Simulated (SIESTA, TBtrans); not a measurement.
# Green-function transport: 2 layers of MgO(001) between V(100) leads (relaxed at zero bias, lead layers held), part 2 of 3

Which level of theory is enough for the transmission of 2 layers of MgO(001) between V(100) leads (relaxed at zero bias, lead layers held)? The current runs along the third cell vector; the first and last atoms are layers of the leads.

SIESTA 5.4.2 and TBtrans 5.4.2; PBE, numerical atomic orbitals (DZP), PseudoDojo norm-conserving files converted to PSML; other levels are named step by step (the session's first sound run).

So far. Step 2 (Relaxing the channel): The path lists 8 of the run's 9 geometries; the energy of the last one is missing from the table. From the first geometry to the last the energy changes by -0.301 eV. Step 3 (The electrode): SIESTA lists orbital radii in bohr. The longest on the lead's atoms, 7.34 bohr, is 3.88 Å, so two such orbitals overlap up to 7.77 Å; the nearest atoms of layers two apart are 10.68 Å apart. The projectors of the pseudopotentials let the Hamiltonian reach a little farther than the overlap.

## Step 4: The junction at zero bias, case PBE, DZP, periodic

This step: PBE, numerical atomic orbitals (DZP), PseudoDojo norm-conserving files converted to PSML; periodic run of the junction (SIESTA 5.4.2).

System of this step: 2 layers of MgO(001) between V(100) leads as built, then relaxed. The cell holds 20 atoms: 16 V, 2 O and 2 Mg. Its edges and angles: a = 2.990 Å, b = 2.990 Å, c = 28.845 Å, α = 90.0°, β = 90.0°, γ = 90.0°. Regions: left electrode layer, 6 atoms (6 V); scattering region, 8 atoms (4 V, 2 O and 2 Mg); right electrode layer, 6 atoms (6 V). The structure's axis is c.

The junction runs as a periodic cell, and its Hamiltonian is saved for the transmission.

Contents of DEV.fdf:

```
SystemLabel DEV
NumberOfAtoms 20
NumberOfSpecies 3
%block ChemicalSpeciesLabel
  1 23 V
  2 8 O
  3 12 Mg
%endblock ChemicalSpeciesLabel
LatticeConstant 1.0 Ang
%block LatticeVectors
  2.990000 0.000000 0.000000
  0.000000 2.990000 0.000000
  0.000000 0.000000 28.845000
%endblock LatticeVectors
AtomicCoordinatesFormat Ang
%block AtomicCoordinatesAndAtomicSpecies
  0.000000 0.000000 0.747500 1
  1.495000 1.495000 2.242500 1
  0.000000 0.000000 3.737500 1
  1.495000 1.495000 5.232500 1
  0.000000 0.000000 6.727500 1
  1.495000 1.495000 8.222500 1
  -0.000000 0.000000 9.791513 1
  1.495000 1.495000 11.112910 1
  1.495000 1.495000 13.338467 2
  -0.000000 -0.000000 13.288193 3
  0.000000 0.000000 15.506809 2
  1.495000 1.495000 15.556553 3
  0.000000 -0.000000 17.732372 1
  1.495000 1.495000 19.053300 1
  0.000000 0.000000 20.622500 1
  1.495000 1.495000 22.117500 1
  0.000000 0.000000 23.612500 1
  1.495000 1.495000 25.107500 1
  0.000000 0.000000 26.602500 1
  1.495000 1.495000 28.097500 1
%endblock AtomicCoordinatesAndAtomicSpecies
XC.Functional GGA
XC.Authors PBE
PAO.BasisSize DZP
PAO.EnergyShift 0.01 Ry
PAO.SplitNorm 0.15
Mesh.Cutoff 300 Ry
ElectronicTemperature 300 K
Spin non-polarized
MaxSCFIterations 200
SCF.MustConverge true
SCF.DM.Tolerance 0.0001
SCF.H.Tolerance 0.001 eV
SCF.Mixer.Method Pulay
SCF.Mixer.Weight 0.05
SCF.Mixer.History 10
WriteMullikenPop 1
%block kgrid.MonkhorstPack
  10 0 0 0.0
  0 10 0 0.0
  0 0 2 0.0
%endblock kgrid.MonkhorstPack
%block TS.Elecs
  Left
  Right
%endblock TS.Elecs
%block TS.Elec.Left
  HS ELEC.TSHS
  DM-init bulk
  chemical-potential Left
  semi-inf-direction -A3
  electrode-position 1
  bulk true
  Eta 0.0001 eV
  Out-of-core true
  tbt.Out-of-core false
%endblock TS.Elec.Left
%block TS.Elec.Right
  HS ELEC.TSHS
  DM-init bulk
  chemical-potential Right
  semi-inf-direction +A3
  electrode-position end -1
  bulk true
  Eta 0.0001 eV
  Out-of-core true
  tbt.Out-of-core false
%endblock TS.Elec.Right
%block TS.ChemPots
  Left
  Right
%endblock TS.ChemPots
%block TS.ChemPot.Left
  mu V/2
  contour.eq
    begin
      C-Left
      T-Left
    end
%endblock TS.ChemPot.Left
%block TS.Contour.C-Left
  part circle
  from -100.0 eV + V/2 to -10 kT + V/2
  points 40
  method g-legendre
%endblock TS.Contour.C-Left
%block TS.Contour.T-Left
  part tail
  from prev to inf
  points 10
  method g-fermi
%endblock TS.Contour.T-Left
%block TS.ChemPot.Right
  mu -V/2
  contour.eq
    begin
      C-Right
      T-Right
    end
%endblock TS.ChemPot.Right
%block TS.Contour.C-Right
  part circle
  from -100.0 eV - V/2 to -10 kT - V/2
  points 40
  method g-legendre
%endblock TS.Contour.C-Right
%block TS.Contour.T-Right
  part tail
  from prev to inf
  points 10
  method g-fermi
%endblock TS.Contour.T-Right
TS.Elecs.Neglect.Principal true
TS.Contours.Eq.Pole 2.5 eV
%block TS.Contours.nEq
  neq
%endblock TS.Contours.nEq
%block TS.Contour.nEq.neq
  part line
  from -|V|/2 - 5 kT to |V|/2 + 5 kT
  delta 0.02 eV
  method mid-rule
%endblock TS.Contour.nEq.neq
Diag.ParallelOverK true
SaveElectrostaticPotential true
DM.UseSaveDM true
SolutionMethod diagon
TS.HS.Save true
```

Started as:

```console
$ OMP_NUM_THREADS=1 mpirun -n 4 siesta DEV.fdf > periodic.scf0.out
```

The program printed:

```text
[set-up: chosen lines alone; mixer, timer, moment and ruler lines and repeats of a warning are left out throughout]
                           *  WELCOME TO SIESTA  *
reinit: Reading from file DEV.fdf
reinit: System Label: DEV
Semicore shell(s) with  8 electrons included in the valence for V
Semicore shell(s) with  8 electrons included in the valence for Mg
# WARNING: This information might be incomplete!
siesta: System type = bulk
initatomlists: Number of atoms, orbitals, and projectors:     20   348   330
redata: Spin configuration                          = none
redata: Mesh Cutoff                                 =   300.0000 Ry
redata: Max. number of SCF Iter                     =      200
Total number of electrons:   240.000000
siesta: k-grid: Number of k-points = 116
Attempting to read DM from file... Failed...
InitMesh: MESH = 32 x 32 x 320 = 327680
InitMesh: Mesh cutoff (required, used) =   300.000   316.563 Ry
[...]
iscf     Eharris(eV)        E_KS(eV)     FreeEng(eV)     dDmax    Ef(eV) dHmax(eV)
   scf:    1   -35745.125230   -36137.772932   -36137.817518  1.343758 -5.156248 73.184903
   scf:    2    -5011.745012   -26393.864377   -26393.908076  1.719722 -4.233809787.272177
   scf:    3   -34780.574173   -36168.286302   -36168.331800  1.556502 -5.069107 64.422635
   scf:    4   -36240.452784   -36232.039998   -36232.083642  0.186440 -5.171282 22.131444
   scf:    5   -36223.913980   -36236.740091   -36236.783212  0.136075 -5.263894 27.005213
   scf:    6   -36238.398704   -36241.495608   -36241.539607  0.042634 -5.296397 16.705773
   scf:    7   -36255.579100   -36249.839814   -36249.887080  0.131869 -5.608770 16.674554
   scf:    8   -36247.853015   -36253.593991   -36253.649478  0.122942 -5.828377 14.135734
   scf:    9   -36253.226030   -36254.185415   -36254.247922  0.035567 -5.936154 16.171337
   scf:   10   -36233.346114   -36251.927122   -36251.990825  0.122391 -5.972643 16.722796
   scf:   11   -36125.281129   -36222.756055   -36222.823155  0.307161 -6.047861 42.984259
   scf:   12   -36261.372313   -36257.603568   -36257.667008  0.169767 -6.013565  3.628489
   scf:   13   -36257.719325   -36257.773362   -36257.837572  0.017759 -6.001681  2.569782
   scf:   14   -36257.855619   -36257.845311   -36257.909258  0.006651 -6.002512  0.936875
   scf:   15   -36257.849257   -36257.848893   -36257.912791  0.002088 -6.003327  0.722414
   scf:   16   -36257.865770   -36257.858315   -36257.922507  0.011249 -6.003206  0.404549
   scf:   17   -36257.858469   -36257.860350   -36257.924838  0.010469 -6.002641  0.395030
   scf:   18   -36257.860103   -36257.861293   -36257.925856  0.004320 -6.003889  0.299387
   scf:   19   -36257.861797   -36257.861625   -36257.926236  0.001367 -6.003472  0.236001
   scf:   20   -36257.862243   -36257.862006   -36257.926620  0.001523 -6.003099  0.162372
   scf:   21   -36257.861898   -36257.862130   -36257.926757  0.001563 -6.002847  0.216702
   scf:   22   -36257.863389   -36257.863035   -36257.927677  0.003705 -6.001552  0.023918
   scf:   23   -36257.863079   -36257.863062   -36257.927704  0.000570 -6.001580  0.023470
   scf:   24   -36257.863106   -36257.863088   -36257.927726  0.000456 -6.001704  0.021782
   scf:   25   -36257.863084   -36257.863089   -36257.927733  0.000234 -6.002038  0.011320
   scf:   26   -36257.863119   -36257.863109   -36257.927748  0.000373 -6.002498  0.021144
   scf:   27   -36257.863130   -36257.863124   -36257.927764  0.000374 -6.002910  0.005936
   scf:   28   -36257.863131   -36257.863128   -36257.927768  0.000250 -6.003321  0.005055
   scf:   29   -36257.863132   -36257.863130   -36257.927769  0.000077 -6.003356  0.003552
   scf:   30   -36257.863132   -36257.863131   -36257.927770  0.000066 -6.003343  0.002868
   scf:   31   -36257.863136   -36257.863134   -36257.927771  0.000058 -6.003432  0.002418
   scf:   32   -36257.863134   -36257.863134   -36257.927771  0.000017 -6.003483  0.001590
   scf:   33   -36257.863133   -36257.863134   -36257.927771  0.000032 -6.003495  0.001108
   scf:   34   -36257.863132   -36257.863133   -36257.927772  0.000040 -6.003502  0.000997
SCF Convergence by DM+H criterion
max |DM_out - DM_in|         :     0.0000395140
max |H_out - H_in|      (eV) :     0.0009972939
SCF cycle converged after 34 iterations
[...]
siesta: E_KS(eV) =           -36257.8631
[...]
Max    0.362092    constrained
[...]
siesta: Final energy (eV):
siesta:  Band Struct. =   -8188.975330
siesta:       Kinetic =   15746.280195
siesta:       Hartree =    9203.821902
siesta:         Edftu =       0.000000
siesta:       Eso     =       0.000000
siesta:    Ext. field =       0.000000
siesta:         Exch. =   -5300.522161
siesta:         Corr. =    -347.192225
siesta:     Bulk bias =       0.000000
siesta:   Exch.-corr. =   -5647.714386
siesta:  Ion-electron =  -36491.983556
siesta:       Ion-ion =  -19068.267288
siesta:       Ekinion =       0.000000
siesta: D3 dispersion =       0.000000
siesta:         Total =  -36257.863133
siesta:         Fermi =      -6.003502
siesta: Atomic forces (eV/Ang):
siesta:      1   -0.000000    0.000000    0.018573
siesta:      2    0.000000    0.000000   -0.043297
siesta:      3    0.000000   -0.000000   -0.014645
siesta:      4    0.000000    0.000000    0.130308
siesta:      5   -0.000000    0.000000   -0.176693
siesta:      6    0.000000   -0.000000    0.361945
siesta:      7    0.000000   -0.000000    0.106028
siesta:      8   -0.000000    0.000000   -0.194542
siesta:      9   -0.000000    0.000000   -0.045990
siesta:     10   -0.000000   -0.000000    0.060799
siesta:     11    0.000000   -0.000000    0.043372
siesta:     12   -0.000000   -0.000000   -0.059064
siesta:     13    0.000000    0.000000    0.190080
siesta:     14    0.000000   -0.000000   -0.102323
siesta:     15    0.000000   -0.000000   -0.362092
siesta:     16    0.000000   -0.000000    0.176507
siesta:     17    0.000000   -0.000000   -0.130540
siesta:     18    0.000000   -0.000000    0.014750
siesta:     19   -0.000000   -0.000000    0.043410
siesta:     20   -0.000000   -0.000000   -0.018466
siesta: ----------------------------------------
siesta:    Tot    0.000000   -0.000000   -0.001880
[...]
WARNING: BASIS_ENTHALPY and BASIS_HARRIS_ENTHALPY files are deprecated. They will be removed in future releases.
[...]
Mulliken Atomic Populations:
Atom #   charge [q] valence [e]  Species
     1     0.000702   12.999298  V
     2    -0.001679   13.001679  V
     3     0.000298   12.999702  V
     4     0.001454   12.998546  V
     5     0.001895   12.998105  V
     6     0.005227   12.994773  V
     7    -0.022497   13.022497  V
     8     0.188316   12.811684  V
     9    -0.813648    6.813648  O
    10     0.639798    9.360202  Mg
    11    -0.813559    6.813559  O
    12     0.640063    9.359937  Mg
    13     0.188327   12.811673  V
    14    -0.022601   13.022601  V
    15     0.005238   12.994762  V
    16     0.001912   12.998088  V
    17     0.001434   12.998566  V
    18     0.000292   12.999708  V
    19    -0.001679   13.001679  V
    20     0.000705   12.999295  V
--------------------
 Total     0.000000
[...]
Job completed
Job completed
```

The job ended after 5.8 min (4 MPI ranks of Arm Neoverse N1, shared host; peak memory 1.1 GiB).

This step gave:

* free energy: -36257.9278 eV
* Fermi energy: -6.004 eV
* orbitals: 348
* lead step: 0.004792 eV

This run is periodic; the leads' self-energies come in only at the next step. Counted from each run's Fermi level, the end layer's on-site energies lie 0.0048 eV from those of the bulk electrode, a small step on average.

## Step 5: T(E) at 0 V, case PBE, DZP, periodic

This step: PBE, numerical atomic orbitals (DZP), PseudoDojo norm-conserving files converted to PSML; Hamiltonian of the periodic cell between leads' self-energies (TBtrans 5.4.2).

With the Hamiltonian fixed, the transmission follows on an energy grid along the real axis; no further self-consistency is needed.

Contents of TBT.fdf:

```
TS.Voltage 0 eV
TBT.HS DEV.TSHS
%block TBT.k
  18 0 0 0.0
  0 18 0 0.0
  0 0 1 0.0
%endblock TBT.k
%block TBT.Contour.line
  from -1.02 eV to 1.02 eV
  delta 0.04 eV
  method mid-rule
%endblock TBT.Contour.line
TBT.T.Bulk true
TBT.DOS.Gf true
TBT.T.Eig 0
TBT.Elecs.Eta 0.0001 eV
%include DEV.fdf
```

Started as:

```console
$ OMP_NUM_THREADS=1 mpirun -n 4 tbtrans TBT.fdf > periodic.tbt0.out
```

The program printed:

```text
[set-up: chosen lines alone; mixer, timer, moment and ruler lines and repeats of a warning are left out throughout]
                           *  WELCOME TO TBtrans  *
reinit: Reading from file TBT.fdf
reinit: System Label: DEV
tbt: Number of transport k-points = 164
tbt: Electronic temperature (reference)             =  300.0000 K
tbt: No applied bias
tbt:           >> Electrodes <<
tbt: >> Left
tbt:   Chemical shift                               =    0.000000 eV
tbt:   Electronic temperature                       =  300.000000 K
tbt:   Electrode self-energy imaginary Eta          =  0.1000E-03 eV
tbt: >> Right
tbt:   Chemical shift                               =    0.000000 eV
tbt:   Electronic temperature                       =  300.000000 K
tbt:   Electrode self-energy imaginary Eta          =  0.1000E-03 eV
ts:              >> TBtrans contour <<
 Left principal cell is perfect!
 Right principal cell is perfect!
Region (8): [A]-device
  [ 7 -- 14 ]
  [ 1 -- 6 ]
  [ 15 -- 20 ]
  [ 10 -- 14 ]
Region (2): [TRI] device region
tbt: [memory] sum of electrode and sparse: 10.274 MB
tbt: Estimated file size of DEV.TBT.nc: 11.210 MB
[...]
Currents (ensure entire Fermi function window):
Left -> Right, V [V] / I [A]:  0.00000     V /  0.00000     A
Left -> Right, V [V] / P [W]:  0.00000     V /  0.00000     W
```

Wall time 8.3 min (4 MPI ranks); peak memory 0.22 GiB.

This step gave:

* transmission at the Fermi level: 0.009430
* open channels of the lead: 2.537
* conductance: 0.01016 G₀
* conductance per area: 8.81e12 S/m²

One spin. Table of transmission by energy, zero at the Fermi level:

| energy (eV) | transmission |
| --- | --- |
| -1.000 | 0.00702 |
| -0.920 | 0.0114 |
| -0.800 | 0.0113 |
| -0.720 | 0.0126 |
| -0.600 | 0.0161 |
| -0.520 | 0.0173 |
| -0.440 | 0.0291 |
| -0.320 | 0.0446 |
| -0.240 | 0.0311 |
| -0.160 | 0.0198 |
| -0.040 | 0.0102 |
| 0.000 | 0.00943 |
| 0.040 | 0.0105 |
| 0.160 | 0.0111 |
| 0.240 | 0.0153 |
| 0.320 | 0.0977 |
| 0.440 | 0.0312 |
| 0.520 | 0.00767 |
| 0.600 | 0.00425 |
| 0.720 | 0.00887 |
| 0.800 | 0.0169 |
| 0.920 | 0.0201 |
| 1.000 | 0.0320 |

At the mean Fermi level; k in fractions of b1, b2. Transmission by k, the first 40 of 164 rows:

| k1 | k2 | weight | t |
| --- | --- | --- | --- |
| -0.4444 | 0 | 0.006173 | 0.0243 |
| -0.3889 | 0 | 0.006173 | 0.01183 |
| -0.3333 | 0 | 0.006173 | 0.007087 |
| -0.2778 | 0 | 0.006173 | 0.003425 |
| -0.2222 | 0 | 0.006173 | 0.005376 |
| -0.1667 | 0 | 0.006173 | 0.01571 |
| -0.1111 | 0 | 0.006173 | 0.001893 |
| -0.05556 | 0 | 0.006173 | 1.52e-5 |
| 0 | 0 | 0.003086 | 4.19e-8 |
| 0.5 | 0 | 0.003086 | 0.02968 |
| -0.4444 | 0.05556 | 0.006173 | 0.03544 |
| -0.3889 | 0.05556 | 0.006173 | 0.02234 |
| -0.3333 | 0.05556 | 0.006173 | 0.01651 |
| -0.2778 | 0.05556 | 0.006173 | 0.003459 |
| -0.2222 | 0.05556 | 0.006173 | 0.003354 |
| -0.1667 | 0.05556 | 0.006173 | 0.00491 |
| -0.1111 | 0.05556 | 0.006173 | 3.99e-4 |
| -0.05556 | 0.05556 | 0.006173 | 1.46e-6 |
| 0 | 0.05556 | 0.006173 | 1.52e-5 |
| 0.05556 | 0.05556 | 0.006173 | 1.46e-6 |
| 0.1111 | 0.05556 | 0.006173 | 3.99e-4 |
| 0.1667 | 0.05556 | 0.006173 | 0.00491 |
| 0.2222 | 0.05556 | 0.006173 | 0.003354 |
| 0.2778 | 0.05556 | 0.006173 | 0.003459 |
| 0.3333 | 0.05556 | 0.006173 | 0.01651 |
| 0.3889 | 0.05556 | 0.006173 | 0.02234 |
| 0.4444 | 0.05556 | 0.006173 | 0.03544 |
| 0.5 | 0.05556 | 0.006173 | 0.03999 |
| -0.4444 | 0.1111 | 0.006173 | 0.06116 |
| -0.3889 | 0.1111 | 0.006173 | 0.03706 |
| -0.3333 | 0.1111 | 0.006173 | 0.01412 |
| -0.2778 | 0.1111 | 0.006173 | 5.11e-4 |
| -0.2222 | 0.1111 | 0.006173 | 7.68e-4 |
| -0.1667 | 0.1111 | 0.006173 | 6.47e-4 |
| -0.1111 | 0.1111 | 0.006173 | 0.003042 |
| -0.05556 | 0.1111 | 0.006173 | 3.99e-4 |
| 0 | 0.1111 | 0.006173 | 0.001893 |
| 0.05556 | 0.1111 | 0.006173 | 3.99e-4 |
| 0.1111 | 0.1111 | 0.006173 | 0.003042 |
| 0.1667 | 0.1111 | 0.006173 | 6.47e-4 |

Mulliken DOS an atom, one spin over height of the atomic layer and energy from the Fermi level.

log10 of the mean of each cell in states/eV. Values, 12 rows by 6 columns:
```
-0.6 -0.5 -1.8 -1.8 -0.5 -0.6
-0.7 -0.5 -1.9 -1.9 -0.5 -0.7
-0.6 -0.3 -2.0 -1.9 -0.3 -0.6
-0.3  0.1 -1.5 -1.5  0.1 -0.3
-0.2  0.1 -1.4 -1.4  0.1 -0.2
-0.1 -0.3 -1.7 -1.7 -0.3 -0.2
 0.9 -0.1 -1.1 -1.5 -0.2  0.2
 0.0 -0.2 -1.4 -1.4 -0.2  0.0
 0.0 -0.2 -1.5 -1.5 -0.2  0.0
 0.0 -0.2 -1.7 -1.7 -0.2  0.0
 0.0 -0.1 -1.7 -1.7 -0.1  0.0
 0.0 -0.1 -1.7 -1.7 -0.1  0.0
```
Columns: height of the atomic layer (Å) from 9.79 to 19.1 (not evenly spaced); rows upwards: energy from the Fermi level (eV) from -1 to 1.

One spin. Open channels of the lead against energy, zero at the Fermi level:

energy (eV), open channels of the lead and a bar from the least value:
```
   -1.000       1.92 ###############
   -0.920       2.00 ################
   -0.800       2.13 ##################
   -0.720       2.22 ####################
   -0.600       2.10 ##################
   -0.520       2.30 #####################
   -0.440       2.18 ###################
   -0.320       2.57 ##########################
   -0.240       2.85 ##############################
   -0.160       2.84 ##############################
   -0.040       2.62 ##########################
    0.000       2.54 #########################
    0.040       2.39 #######################
    0.160       2.18 ###################
    0.240       1.98 ################
    0.320       1.71 ###########
    0.440       1.23 ####
    0.520       1.20 ###
    0.600       1.17 ###
    0.720       1.05 #
    0.800       1.08 #
    0.920       1.07 #
    1.000       1.01
```

One spin; device region. Table of density of states, device by energy, zero at the Fermi level; read off at these points:

| energy (eV) | density of states, device (states/eV) |
| --- | --- |
| -1.000 | 3.29 |
| -0.960 | 3.16 |
| -0.880 | 3.91 |
| -0.840 | 3.31 |
| -0.800 | 3.36 |
| -0.720 | 3.61 |
| -0.680 | 3.60 |
| -0.640 | 3.52 |
| -0.560 | 3.08 |
| -0.520 | 3.40 |
| -0.440 | 3.26 |
| -0.400 | 4.31 |
| -0.360 | 3.75 |
| -0.280 | 4.01 |
| -0.240 | 3.62 |
| -0.200 | 3.48 |
| -0.120 | 3.16 |
| -0.080 | 3.01 |
| -0.040 | 40.7 |
| 0.000 | 2.56 |
| 0.040 | 2.58 |
| 0.080 | 2.53 |
| 0.120 | 2.51 |
| 0.200 | 2.35 |
| 0.240 | 2.91 |
| 0.280 | 6.62 |
| 0.360 | 5.62 |
| 0.400 | 5.64 |
| 0.440 | 3.13 |
| 0.520 | 1.65 |
| 0.560 | 1.79 |
| 0.640 | 1.41 |
| 0.680 | 1.27 |
| 0.720 | 1.07 |
| 0.800 | 1.14 |
| 0.840 | 1.25 |
| 0.880 | 1.36 |
| 0.960 | 1.02 |
| 1.000 | 0.978 |

The conductance is 0.0102 G0. By hand: With G0 = 2e²/h = 77.48 µS, G = 0.0102 × 77.48 µS = 0.787 µS, a resistance of 1.27 MΩ a cell. Per area that is a resistance of 0.114 Ω µm². The largest transmission lies at k = (0.50, 0.11), 0.066.

## Step 6: Self-consistent junction, 0 V, case basis SZP

This step: PBE, numerical atomic orbitals (SZP), PseudoDojo norm-conserving files converted to PSML; periodic run of the junction (SIESTA 5.4.2).

Changed here: basis SZP. A smaller basis is cheaper as a rule and a larger one more complete; the conductance shows what that is worth. The electrode was run again at this level first.

Changes to DEV.fdf since step 4:

```diff
@@ -39,3 +39,3 @@
 XC.Authors PBE
-PAO.BasisSize DZP
+PAO.BasisSize SZP
 PAO.EnergyShift 0.01 Ry
```

Started as:

```console
$ OMP_NUM_THREADS=1 mpirun -n 4 siesta DEV.fdf > szp.scf0.out
```

The program printed:

```text
[...]
initatomlists: Number of atoms, orbitals, and projectors:     20   242   330
siesta: k-grid: Number of k-points = 116
Attempting to read DM from file... Failed...
InitMesh: MESH = 32 x 32 x 320 = 327680
[...]
iscf     Eharris(eV)        E_KS(eV)     FreeEng(eV)     dDmax    Ef(eV) dHmax(eV)
[...]
scf:   32   -36251.518238   -36251.518239   -36251.579317  0.000013 -5.663190  0.001827
   scf:   33   -36251.518242   -36251.518241   -36251.579318  0.000031 -5.663242  0.001365
   scf:   34   -36251.518248   -36251.518244   -36251.579318  0.000088 -5.663372  0.001123
   scf:   35   -36251.518250   -36251.518247   -36251.579319  0.000031 -5.663388  0.000902
[...]
SCF Convergence by DM+H criterion
max |DM_out - DM_in|         :     0.0000310865
max |H_out - H_in|      (eV) :     0.0009021024
SCF cycle converged after 35 iterations
siesta:         Total =  -36251.518247
siesta:         Fermi =      -5.663388
Job completed
```

The job ended after 2.8 min (4 MPI ranks; peak memory 0.95 GiB).

Numbers from this step:

| Item | Value |
| --- | --- |
| free energy | -36251.5793 eV |
| Fermi energy | -5.663 eV |
| orbitals | 242 |
| lead step | 0.01413 eV |

Counted from each run's Fermi level, the end layer's on-site energies lie 0.014 eV from those of the bulk electrode, a small step on average.

(Part 2 of 3 ends here.)

[Logs are printed without paths, hosts, clocks, repeated set-up lines and the standing remarks that a program may print on its own settings, such as how far it seeks lower states.]

[Hosts, paths, dates, database ids (printed as entryN), source tags and the programs' standing remarks are cut or masked in the printed files.]

[The hand estimate by Mott's formula is printed only where it lies within 25 % of the full integral.]
